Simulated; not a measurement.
# F-GaN-H chair under Sc2CO2 MXene, AB: dipole of the cell against applied field, fitted and tested on a withheld row

System: F-GaN-H chair under Sc2CO2 MXene, AB, 1 H, 1 N, 1 Ga, 1 F, 2 O, 2 Sc and 1 C in the cell. Cell as run: a = 3.230, b = 3.230, c = 28.729 Å, angles 90.0, 90.0, 120.0°, 9 atoms. From the study “Stack of F-GaN-H chair under Sc2CO2 MXene, shifted by a third of the diagonal in a perpendicular field”.

Method: plane-wave DFT, PBE-D3(BJ), built-in PAW; response to a field along the normal, atoms held. There is no gap over 0.03 eV, with or without the field. The main runs have no spin polarisation; a magnetic state could lie lower and would change these results. Spin-orbit coupling is left out.

Computed values, one withheld:

| applied field (V/Å) | dipole of the cell (e·Å) |
| --- | --- |
| -0.2 | -0.3636 |
| -0.1 | -0.2989 |
| 0 | -0.2320 |
| 0.1 | -0.1619 |
| 0.2 | -0.0876 |
| 0.35 | ? |

Fit the rows given and predict the dipole of the cell at applied field = 0.35 V/Å.

**Law.** In a weak field the induced dipole is proportional to the field, so the points should lie on a straight line whose intercept is the permanent dipole. In symbols, p = c0 + c1 F, with dipole of the cell in e·Å.

**Fit.** Least squares on 5 rows: the means are -5.5511e-18 for F and -0.2288 for the value; the sums about the means are Sxx = 0.1 and Sxy = 0.0689. So c1 = Sxy/Sxx = 0.689 and c0 = -0.2288 − c1 × (-5.5511e-18) = -0.2288.

| applied field (V/Å) | computed | fit | computed − fit |
| --- | --- | --- | --- |
| -0.2 | -0.3636 | -0.36660 | 0.00300 |
| -0.1 | -0.2989 | -0.29770 | -0.00120 |
| 0 | -0.2320 | -0.22880 | -0.00320 |
| 0.1 | -0.1619 | -0.15990 | -0.00200 |
| 0.2 | -0.0876 | -0.09100 | 0.00340 |

The slope, 0.689 e Å²/V, is the response of the cell; times 14.40 eV Å it is a polarisability volume α of 9.92 Å³. Over the cell's area of 9.033 Å², 4πα/A = 13.8 Å, which in a slab model is d (1 − 1/ε).

**Prediction.** At applied field = 0.35 V/Å the law predicts 0.01235 e·Å. The computed value is 0.0308 e·Å, 0.01845 above the prediction. The row lies beyond the fitted rows, so this is an extrapolation. The miss is 6.9 times the rms residual of the fit, 0.00269.

So the prediction fails: the law follows the fitted rows but not this one.

Wall times in the study that this comes from, which may hold more runs than are used here (PBE-D3(BJ), Sc2GaHCNO2F, 9 atoms, k-mesh 18×18×1, cutoff 420 eV), all on 4 threads of Arm Neoverse N1, shared host:

| run | runs | wall time |
| --- | --- | --- |
| SCF, bands and DOS | 2 | 91 s to 2.8 min each |
| SCF and bands | 4 | 80 s to 2.6 min each |

[Hosts, paths, dates, database ids (printed as entryN), source tags and the programs' standing remarks are cut or masked in the printed files.]

[Maps of the electrostatic potential energy from the program leave out the sawtooth potential of an applied field or a dipole correction, so their vacuum need not be flat; planar profiles and work functions include it.]
